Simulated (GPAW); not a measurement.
# A GW run on RuBr2 (1T monolayer) in GPAW, with inputs changed

What do changed inputs do to GW on RuBr2 (1T monolayer)?

Program: GPAW 26.7.0. Level of theory: LDA and many-body steps on it, plane waves. Results are calculated unless marked as measured.

## Step 1: The starting structure

The cell holds 3 atoms: 1 Ru and 2 Br. Its edges and angles: a = 3.688 Å, b = 3.688 Å, c = 14.200 Å, α = 90.0°, β = 90.0°, γ = 120.0°. Vacuum lies along c.

Structure file:

```cif
data_structure
_symmetry_space_group_name_H-M 'P 1'
_symmetry_Int_Tables_number 1
_cell_length_a 3.6879
_cell_length_b 3.6879
_cell_length_c 14.2000
_cell_angle_alpha 90.000
_cell_angle_beta 90.000
_cell_angle_gamma 120.000
_cell_volume 167.25
loop_
_atom_site_label
_atom_site_type_symbol
_atom_site_fract_x
_atom_site_fract_y
_atom_site_fract_z
_atom_site_occupancy
Ru1 Ru 0.00000 0.00000 0.50000 1
Br2 Br 0.33333 0.66667 0.59027 1
Br3 Br 0.66667 0.33333 0.40973 1
```

The structure was relaxed with LDA. The runs that relaxed it are not among those shown.

## Step 2: Base

This step: GPAW 26.7.0; G0W0 on LDA, plane waves, PAW.

G0W0 replaces the xc potential by the self-energy, built once from these orbitals. Only a window of levels is corrected, while the sums run over the empty bands that the input names.

The input, run.py:

```python
import json
import numpy as np
from gpaw.mpi import world
from gpaw.response.g0w0 import G0W0

gw = G0W0('full.gpw',
    filename='gw',
    kpts=[0, 3],
    bands=(13, 17),
    ecut=24,
    nbands=44,
    truncation='2D',
    integrate_gamma='sphere',
    q0_correction=True,
    frequencies={'type': 'nonlinear', 'domega0': 0.15, 'omega2': 15.0},
    eta=0.1,
    nblocksmax=True)
gw.calculate()
res = {mode: {k: v for k, v in r.items() if k != 'sigma_eskwn'}
       for mode, r in gw.all_results.items()}

if world.rank == 0:
    with open('result.json', 'w') as f:
        json.dump(res, f, default=lambda x: x.tolist())
```

Started as:

```
> mpirun -n 8 gpaw python run.py
```

Numbers of over 12 decimals in the logs are rounded to 6 here.

The program printed:

```text
Using integrator: PointIntegrator
NonLinearFrequencyDescriptor(from 0.000 to 91.563 eV, 174 points)
Nonperiodic BCs:  [False False  True]
Using integrator: PointIntegrator
NonLinearFrequencyDescriptor(from 0.000 to 91.563 eV, 174 points)
Nonperiodic BCs:  [False False  True]
Applying analytical 2D correction to W:
    Evaluating Gamma point contribution to W on a 17x17x1 grid
  ___  _ _ _
 |   || | | |
 | | || | | |
 |__ ||_____|
 |___|

BZ k-points: Symmetries present (total): 12

  [... matrices ...]
81 k-points: 9 x 9 x 1 Monkhorst-Pack grid
12 k-points in the irreducible part of the Brillouin zone
       k-points in crystal coordinates                weights
   0:     0.00000000    0.00000000    0.00000000          1/81
   1:     0.11111111    0.00000000    0.00000000          6/81
   2:     0.22222222   -0.11111111    0.00000000          6/81
   3:     0.22222222    0.00000000    0.00000000          6/81
   4:     0.33333333   -0.11111111    0.00000000         12/81
   5:     0.33333333    0.00000000    0.00000000          6/81
   6:     0.33333333    0.33333333    0.00000000          2/81
   7:     0.44444444   -0.22222222    0.00000000          6/81
   8:     0.44444444   -0.11111111    0.00000000         12/81
   9:     0.44444444    0.00000000    0.00000000          6/81
          ...
  11:     0.44444444    0.44444444    0.00000000          6/81

Distributing spins, k-points and bands (1 x 2 x 4) over 2 processes
Number of blocks: 4

Quasi particle states:
k-points (IBZ indices): [0, 3]
Band range: (13, 17)
  [... matrices ...]
Computational parameters:
Plane wave cut-off: 24 eV
Number of bands: 44
Coulomb cutoff: 2D
Broadening: 0.1 eV

fxc modes: GW
Kernel: RPA
Using full-frequency real axis integration
Summing all q:

Calculating screened Coulomb potential
2D Coulomb truncation
NonLinearFrequencyDescriptor(from 0.000 to 91.563 eV, 174 points)
Removing empty qpoint cache files...

Calculating chi0 body with:
    Ground state adapter containing:
    Number of spins: 1
    Number of kpoints: 81
    Number of irreducible kpoints: 12
    Number of completely occupied states: 15
    Number of partially occupied states: 15
    Occupied states memory: 6.40869140625 M / cpu

    Linear response parametrization:
    q_c: [0.0, 0.0, 0.0]
    Number of frequency points: 174
    Planewave cutoff: 24.0
    Number of bands: 44
    Number of planewaves: 53
    Broadening (eta): 0.1
    comm.size: 8
    kncomm.size: 2
    blockcomm.size: 4

    Memory estimate of potentially large arrays:
        chi0_wGG: 1.864494 M / cpu
Integrating chi0 body.

Symmetries of q_c:
    Direct symmetries (Uq -> q): 12
    Indirect symmetries (TUq -> q): 0
In total 12 allowed symmetries.

  [... matrices ...]
12 groups of equivalent kpoints. 85.185185% reduction.

Integral kind: spectral function
Integrating chi0 head and wings.

Symmetries of q_c:
    Direct symmetries (Uq -> q): 12
    Indirect symmetries (TUq -> q): 0
In total 12 allowed symmetries.

  [... matrices ...]
12 groups of equivalent kpoints. 85.185185% reduction.

Integral kind: spectral function wings

Calculating chi0 body with:
    Ground state adapter containing:
    Number of spins: 1
    Number of kpoints: 81
    Number of irreducible kpoints: 12
    Number of completely occupied states: 15
    Number of partially occupied states: 15
    Occupied states memory: 6.40869140625 M / cpu

[... the further q-points ...]

Results:
f:      Occupation numbers
eps:     KS-eigenvalues [eV]
vxc:     KS vxc [eV]
exx:     Exact exchange [eV]
sigma:   Self-energies [eV]
dsigma:  Self-energy derivatives
Z:       Renormalization factors
qp:      QP-energies [eV]

k-point 0 (0): (0.000, 0.000, 0.000)                GW
band       f     eps     vxc     exx   sigma  dsigma       Z      qp
                                                                   GW
  13   1.000  -1.880 -22.181 -25.775   4.571  -0.641   0.609  -1.285
  14   1.000  -0.766 -21.840 -25.463   4.242  -0.470   0.680  -0.345
  15   0.000   1.522 -22.706 -17.470  -2.233  -0.326   0.754   3.785
  16   0.000   1.522 -22.706 -17.471  -2.232  -0.326   0.754   3.785

k-point 1 (3): (0.222, 0.000, 0.000)                GW
band       f     eps     vxc     exx   sigma  dsigma       Z      qp
                                                                   GW
  13   1.000  -1.095 -22.667 -26.304   4.373  -0.482   0.675  -0.599
  14   1.000  -0.526 -22.796 -26.376   4.220  -0.433   0.698  -0.079
  15   0.000   0.497 -20.920 -15.810  -2.281  -0.340   0.746   2.607
  16   0.000   1.198 -22.395 -16.880  -2.468  -0.395   0.717   3.382
```

Elapsed: 44 s, on 8 MPI ranks of Arm Neoverse V2, shared host; peak memory 3.4 GiB.

Numbers from this step:

* G0W0 gap on the points computed: 2.686 eV
* least direct G0W0 gap on the computed points: 2.686 eV
* Z at the valence top: 0.6977
* Z at the conduction bottom: 0.7461
* starting gap on the mesh: 1.024 eV
* k of the valence top: 0.2222, 0, 0
* k of the conduction bottom: 0.2222, 0, 0

The gap on the mesh goes from 1.02 eV to 2.69 eV, a correction of +1.66 eV.

## Step 3: Point off the mesh

Edit run.py of step 2 so:

```diff
@@ -7,6 +7,6 @@
     filename='gw',
-    kpts=[0, 3],
+    kpts=[[0.137, 0.291, 0]],
     bands=(13, 17),
-    ecut=24,
-    nbands=44,
+    ecut=32,
+    nbands=68,
     truncation='2D',
```

Started as:

```
> mpirun -n 8 gpaw python run.py
```

The program printed:

```text

--- the script ended with ---
ValueError: Could not find k-point: [0.137, 0.291, 0]
```

The job ended after 13 s (8 MPI ranks; peak memory 1.4 GiB).

The run stopped with an error after 13 s.

The program's words: ValueError: Could not find k-point: [0.137, 0.291, 0]

The fault put into this input: point off the mesh.

## Step 4: Side by side

Times are wall times on 8 MPI ranks of Arm Neoverse V2, shared host, good to a factor of about two.

```tsv
run	mesh	bands	screening cutoff (eV)	DFT gap (eV)	gap on the mesh (eV)	direct (eV)	time
base	9×9×1	44	24	1.024	2.686	2.686	44 s
```

## Step 5: Outcome

```json
{
  "base": "2.686 eV",
  "known limits": "not at the basis limit; no spin polarisation; d states lean on the start; no spin-orbit coupling"
}
```

What this shows: Bands and cutoff are finite, so the gap is not at the basis limit. The miss can reach some tenths of an eV and take either sign; the mesh is an error of its own. These stock PAW sets were not made for GW; the filled d or f shell of Br lies in the frozen core, which bears on start and correction. In the G0W0 run levels were corrected at 2 k points alone, so a gap called «on the mesh» is the least over those, and an edge elsewhere would be missed. Mesh or cutoff lie under what a gap needs, so these runs test behaviour and cost; their gaps are not to be quoted. The runs have no spin polarisation. For a closed low-spin shell that is the natural state; where a d or f shell is open it is a constraint, and the gap is then not the crystal's own. With d states at the gap, one-shot GW leans hard on its start. The many-body steps are scalar-relativistic: spin-orbit coupling is not in them.

[Paths, hosts, dates, memory and timing lines, banners, echoed tables and standing remarks are left out of the program output.]

[Logs are printed without paths, hosts, clocks, repeated set-up lines and the standing remarks that a program may print on its own settings, such as how far it seeks lower states.]

[Runs of the session that timed out or met a known fault of the program may be left out.]

[Hosts, paths, dates, database ids (printed as entryN), source tags and the programs' standing remarks are cut or masked in the printed files.]
